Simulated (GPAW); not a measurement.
# Near-edge structure at the O K edge of La2O3 (P-3m1), part 2 of 4

How do site, polarisation and core hole shape the O K edge of La2O3 (P-3m1)?

GPAW 26.7.0; X-ray absorption from dipole matrix elements to empty bands, plane-wave PAW LDA.

So far. Step 2 (The field without a hole): The mesh shows a gap of 3.82 eV, so the hole is first treated in a charged cell, without the excited electron. Step 3 (Spectrum without a core hole, O atom 3): Main maxima below 24 eV (height): 2.2 eV (2.66), 6.5 eV (2.14), 9.5 eV (0.85) and 15.0 eV (0.72). A K edge sees empty p states on the absorber.

## (4) Spectrum without a core hole, O atom 4

Without a hole the spectrum is the empty density of states of the right symmetry on the absorber, weighted by matrix elements. It needs only the small cell and serves as the baseline. The data set with a hole of occupation 0 only carries the core orbital.

The absorber has 3 La at 2.36 Å and 1 La at 2.44 Å (distorted tetrahedral, site symmetry 3m).

File xas.py:

```python
import numpy as np
from ase import Atoms
from ase.parallel import parprint, paropen
from gpaw import GPAW, PW, FermiDirac, Mixer, MixerDif, setup_paths
from gpaw.test import gen
setup_paths.insert(0, '.')
gen('O', name='nch1s', xcname='LDA', corehole=(1, 0, 0), write_xml=True)
from gpaw.mpi import world
world.barrier()

atoms = Atoms('La2O3',
    cell=[[3.93077788, 0, 0],
     [-1.96538894, 3.4041535, 0],
     [0, 0, 6.11195352]],
    scaled_positions=[[0.33333333, 0.66666667, 0.24623568],
     [0.66666667, 0.33333333, 0.75376432],
     [0, 0, 0],
     [0.33333333, 0.66666667, 0.64589065],
     [0.66666667, 0.33333333, 0.35410935]],
    pbc=True)
atoms.calc = calc = GPAW(legacy_gpaw=True, mode=PW(500), xc='LDA', setups={3: 'nch1s'},
    kpts={'size': (7, 7, 4), 'gamma': True}, occupations=FermiDirac(0.02),
    charge=0, mixer=Mixer(0.1, 5, 50), maxiter=150,
    convergence={'density': 0.0001}, txt='scf.txt')
energy = atoms.get_potential_energy() + calc.get_reference_energy()
ef = calc.get_fermi_level()
out = dict(energy=energy, fermi=ef, forces=atoms.get_forces().tolist())
parprint(f'all-electron energy {energy:.4f} eV, Fermi level {ef:.4f} eV')
ev = np.array([[calc.get_eigenvalues(k, s) for k in range(len(calc.get_ibz_k_points()))] for s in range(calc.get_number_of_spins())])
out['homo'], out['lumo'], out['counts'] = ev[ev < ef].max(), ev[ev > ef].min(), sorted(set((ev < ef).sum((0, 2)).tolist()))
out['filled'] = (ev[:, 0] < ef).sum(1).tolist()

from ase.units import Ha
from gpaw.xas import dipole_matrix_elements
nb = int(calc.get_number_of_electrons() / 2) + 62
top, nb = nb, nb + 8 + nb // 12
nscf = calc.fixed_density(kpts={'size': (7, 7, 4), 'gamma': True}, nbands=nb,
    convergence={'bands': top, 'eigenstates': 1e-5}, maxiter=60, txt='nscf.txt')
cell = atoms.cell.array
ops = [cell.T @ U.T @ np.linalg.inv(cell.T) for U in nscf.wfs.kd.symmetry.op_scc]
filled = [20]  # bands filled in the ground state, by spin
E = np.arange(-25, 34, 0.1)
fwhm = np.interp(E, [4, 25], [0.9, 3.5])
Y, X, zero, highest = 0, 0, 1e9, 1e9
for spin in range(nscf.get_number_of_spins()):
    wfs = nscf.wfs
    A = dipole_matrix_elements(wfs.setups[3])
    eps = np.zeros((wfs.kd.nibzkpts, nb))
    d = np.zeros((3, A.shape[1], wfs.kd.nibzkpts, nb), complex)
    for kpt in wfs.kpt_u:
        if kpt.s == spin and 3 in kpt.P_ani:
            eps[kpt.k] = kpt.eps_n * Ha
            d[:, :, kpt.k] = (kpt.weight * wfs.nspins / 2) ** 0.5 * np.inner(A, kpt.P_ani[3])
    world.sum(eps)
    world.sum(d)
    T = np.einsum('amkn,bmkn->abkn', d, d.conj()).real
    T = sum(np.einsum('ai,ijkn,bj->abkn', R, T, R) for R in ops) / len(ops)
    empty = np.ones_like(eps, bool) & (np.arange(nb) >= filled[spin])
    zero, highest = min(zero, eps[empty].min()), min(highest, eps[:, top - 1].min())
    lines = [(eps, T, empty)] if spin == 0 else lines + [(eps, T, empty)]
for eps, T, empty in lines:
    f = np.einsum('aakn->akn', T).reshape(3, -1)
    x = eps.ravel() - zero
    w = np.interp(x, E, fwhm) / 2.35482
    g = np.exp(-0.5 * ((E[:, None] - x) / w) ** 2) / (w * (2 * np.pi) ** 0.5)
    Y = Y + (f * empty.ravel()) @ g.T
    X = X + (f * ~empty.ravel()) @ g.T
out.update(E=E.round(2).tolist(), xas=Y.tolist(), xes=X.tolist(), zero=zero, valid=highest - zero, nk=len(eps), nb=nb)
for i in range(0, len(E), 10):
    parprint(f'{E[i]:7.2f}', *(f'{v:10.3e}' for v in Y[:, i]))
import json
with paropen('out.json', 'w') as f:
    json.dump(out, f)
```

The run is started by

```console
$ OMP_NUM_THREADS=1 mpirun -n 4 gpaw python xas.py
```

Numbers of over 12 decimals in the logs are rounded to 6 here.

Log:

```text
Input parameters:
  convergence: {density: 0.0001}
  kpts: {gamma: True,
         size: (7, 7, 4)}
  maxiter: 150
  mixer: {backend: pulay,
          beta: 0.1,
          method: separate,
          nmaxold: 5,
          weight: 50}
  mode: {ecut: 500.0,
         name: pw}
  occupations: {fixmagmom: False,
                name: fermi-dirac,
                width: 0.02}
  setups: {3: nch1s}

Initialize ...

[...]
*p    :     0.662075
*d    :     0.000000
--------------------------------

Diagonalizing with gridspacing h=0.050

state   all-electron     PAW
-------------------------------
2s:      -0.872866    -0.873954
2p:      -0.337925    -0.341740
*d:                    0.050276
*f:                    0.077289
-------------------------------
all-electron energy -468005.7597 eV, Fermi level 9.2489 eV
[...]
32.00  9.062e-05  9.062e-05  8.394e-05
  33.00  8.506e-05  8.506e-05  1.016e-04
[key lines of the parts left out:]
Converged after 38 iterations.
Dipole moment: (-0.000000, 0.000000, -0.000000) |e|*Ang
Free energy:    -44.789638
Fermi level: 9.24889
```

Wall time 81 s (4 MPI ranks of Arm Neoverse N1, shared host); peak memory 0.31 GiB; 5.4 min of CPU time.

The O K spectrum, O atom 4, no core hole (energy from the lowest empty level; intensity scaled to a mean of 1 over the first 20 eV; polarised curves are means over the symmetry-equivalent atoms):

```
E (eV)  isotropic  ε ⊥ c  ε ∥ c
  -2.0       0.00   0.00   0.00
  -1.5       0.00   0.00   0.00
  -1.0       0.01   0.01   0.00
  -0.5       0.13   0.15   0.08
   0.0       0.64   0.70   0.52
   0.5       1.05   0.96   1.24
   1.0       0.95   0.75   1.35
   1.5       1.17   1.09   1.34
   2.0       1.68   1.56   1.92
   2.5       1.61   1.27   2.29
   3.0       1.29   1.07   1.72
   3.5       1.17   1.04   1.41
   4.0       0.94   0.82   1.19
   4.5       1.00   0.80   1.39
   5.0       1.59   1.49   1.78
   5.5       2.50   2.74   2.03
   6.0       2.80   3.26   1.87
   6.5       2.25   2.72   1.32
   7.0       1.48   1.78   0.87
   7.5       0.81   0.85   0.73
   8.0       0.52   0.42   0.71
   8.5       0.47   0.39   0.65
   9.0       0.52   0.49   0.57
   9.5       0.62   0.65   0.57
  10.0       0.72   0.78   0.61
  10.5       0.78   0.81   0.70
  11.0       0.84   0.83   0.87
  11.5       0.93   0.88   1.04
  12.0       0.98   0.90   1.14
  12.5       0.96   0.85   1.16
  13.0       0.89   0.77   1.15
  13.5       0.83   0.70   1.10
  14.0       0.79   0.68   1.01
  14.5       0.75   0.68   0.88
  15.0       0.71   0.70   0.72
  15.5       0.68   0.72   0.58
  16.0       0.66   0.74   0.49
  16.5       0.65   0.76   0.43
  17.0       0.64   0.75   0.41
  17.5       0.62   0.73   0.39
  18.0       0.60   0.71   0.38
  18.5       0.60   0.71   0.38
  19.0       0.60   0.70   0.40
  19.5       0.61   0.70   0.43
  20.0       0.62   0.68   0.49
  20.5       0.62   0.65   0.56
  21.0       0.62   0.60   0.65
  21.5       0.61   0.55   0.73
  22.0       0.61   0.51   0.80
  22.5       0.61   0.49   0.85
  23.0       0.61   0.48   0.88
  23.5       0.62   0.49   0.89
  24.0       0.63   0.51   0.89
  24.5       0.65   0.54   0.88
  25.0       0.67   0.57   0.86
  25.5       0.69   0.61   0.84
  26.0       0.71   0.65   0.82
  26.5       0.72   0.68   0.78
  27.0       0.72   0.71   0.73
  27.5       0.71   0.73   0.68
  28.0       0.71   0.75   0.63
  28.5       0.71   0.77   0.59
  29.0       0.73   0.81   0.57
  29.5       0.77   0.86   0.57
```

Main maxima below 24 eV (height): 0.6 eV (1.06), 2.2 eV (1.73), 5.9 eV (2.82) and 12.1 eV (0.98). 

The same matrix elements for filled bands give the O K emission of O atom 4 (ground-state approximation; energy from the lowest empty level, largest value 1):

```
E (eV)  emission
-24.00      0.00
-23.25      0.00
-22.50      0.00
-21.75      0.00
-21.00      0.00
-20.25      0.00
-19.50      0.00
-18.75      0.00
-18.00      0.00
-17.25      0.02
-16.50      0.01
-15.75      0.00
-15.00      0.00
-14.25      0.00
-13.50      0.00
-12.75      0.00
-12.00      0.00
-11.25      0.00
-10.50      0.00
 -9.75      0.00
 -9.00      0.00
 -8.25      0.00
 -7.50      0.01
 -6.75      0.19
 -6.00      0.84
 -5.25      0.92
 -4.50      0.69
 -3.75      0.35
 -3.00      0.01
 -2.25      0.00
 -1.50      0.00
 -0.75      0.00
  0.00      0.00
  0.75      0.00
  1.50      0.00
  2.25      0.00
  3.00      0.00
```

Emission maxima: -5.6 eV (1.00).

## (5) Reference energy of the supercell

The photon energy needs a difference of total energies, so the cell and mesh of the coming hole run are first run without a hole.

File scf.py:

```python
import numpy as np
from ase import Atoms
from ase.parallel import parprint, paropen
from gpaw import GPAW, PW, FermiDirac, Mixer, MixerDif, setup_paths
from gpaw.test import gen
setup_paths.insert(0, '.')
gen('O', name='nch1s', xcname='LDA', corehole=(1, 0, 0), write_xml=True)
from gpaw.mpi import world
world.barrier()

atoms = Atoms('La6O9',
    cell=[[-5.89616682, 3.4041535, 0],
     [-5.89616682, -3.4041535, 0],
     [3.93077788, 0, 6.11195352]],
    scaled_positions=[[0.41541189, 0.74874523, 0.24623568],
     [0.74874523, 0.08207856, 0.24623568],
     [0.08207856, 0.41541189, 0.24623568],
     [0.25125477, 0.91792144, 0.75376432],
     [0.58458811, 0.25125477, 0.75376432],
     [0.91792144, 0.58458811, 0.75376432],
     [0, 0, 0],
     [0.33333333, 0.33333333, 0],
     [0.66666667, 0.66666667, 0],
     [0.54863022, 0.88196355, 0.64589065],
     [0.88196355, 0.21529688, 0.64589065],
     [0.21529688, 0.54863022, 0.64589065],
     [0.11803645, 0.78470312, 0.35410935],
     [0.45136978, 0.11803645, 0.35410935],
     [0.78470312, 0.45136978, 0.35410935]],
    pbc=True)
atoms.calc = calc = GPAW(legacy_gpaw=True, mode=PW(500), xc='LDA', setups={6: 'nch1s'},
    kpts={'size': (3, 3, 3), 'gamma': True}, occupations=FermiDirac(0.02),
    charge=0, mixer=Mixer(0.1, 5, 50), maxiter=150,
    convergence={'density': 0.0001}, txt='scf.txt')
energy = atoms.get_potential_energy() + calc.get_reference_energy()
ef = calc.get_fermi_level()
out = dict(energy=energy, fermi=ef, forces=atoms.get_forces().tolist())
parprint(f'all-electron energy {energy:.4f} eV, Fermi level {ef:.4f} eV')
ev = np.array([[calc.get_eigenvalues(k, s) for k in range(len(calc.get_ibz_k_points()))] for s in range(calc.get_number_of_spins())])
out['homo'], out['lumo'], out['counts'] = ev[ev < ef].max(), ev[ev > ef].min(), sorted(set((ev < ef).sum((0, 2)).tolist()))
out['filled'] = (ev[:, 0] < ef).sum(1).tolist()
import json
with paropen('out.json', 'w') as f:
    json.dump(out, f)
```

The run is started by

```console
$ OMP_NUM_THREADS=1 mpirun -n 4 gpaw python scf.py
```

Log:

```text
Input parameters:
  convergence: {density: 0.0001}
  kpts: {gamma: True,
         size: (3, 3, 3)}
  maxiter: 150
  mixer: {backend: pulay,
          beta: 0.1,
          method: separate,
          nmaxold: 5,
          weight: 50}
  mode: {ecut: 500.0,
         name: pw}
  occupations: {fixmagmom: False,
                name: fermi-dirac,
                width: 0.02}
  setups: {6: nch1s}

Initialize ...

[...]
2s(2) :    -0.872866     1.079797
*s    :     0.127134
2p(4) :    -0.337925     0.876472
*p    :     0.662075
*d    :     0.000000
--------------------------------

Diagonalizing with gridspacing h=0.050

state   all-electron     PAW
-------------------------------
2s:      -0.872866    -0.873954
2p:      -0.337925    -0.341740
*d:                    0.050276
*f:                    0.077289
-------------------------------
all-electron energy -1404017.2927 eV, Fermi level 8.8357 eV
[key lines of the parts left out:]
Converged after 48 iterations.
Dipole moment: (-0.000000, -0.000000, -0.000000) |e|*Ang
Free energy:   -134.382598
Fermi level: 8.83572
```

The job ended after 5.5 min (4 MPI ranks; peak memory 0.42 GiB; 22 min of CPU time).

Reference energy: -1404017.293 eV with the cores included.

(Continued in part 3 of 4.)

[Banner, clock and machine lines of the logs are left out without a mark of their own.]

[Logs are printed without paths, hosts, clocks, repeated set-up lines and the standing remarks that a program may print on its own settings, such as how far it seeks lower states.]

[Hosts, paths, dates, database ids (printed as entryN), source tags and the programs' standing remarks are cut or masked in the printed files.]

[Lists of maxima count a maximum above −3 eV only where it reaches 4 % of the highest in the window and stands out from its surroundings by 2 % of it (1.5 % where it reaches 55 %); shoulders and weaker maxima are passed over, and of the rest the first, up to two pre-edge ones and the few strongest are named.]
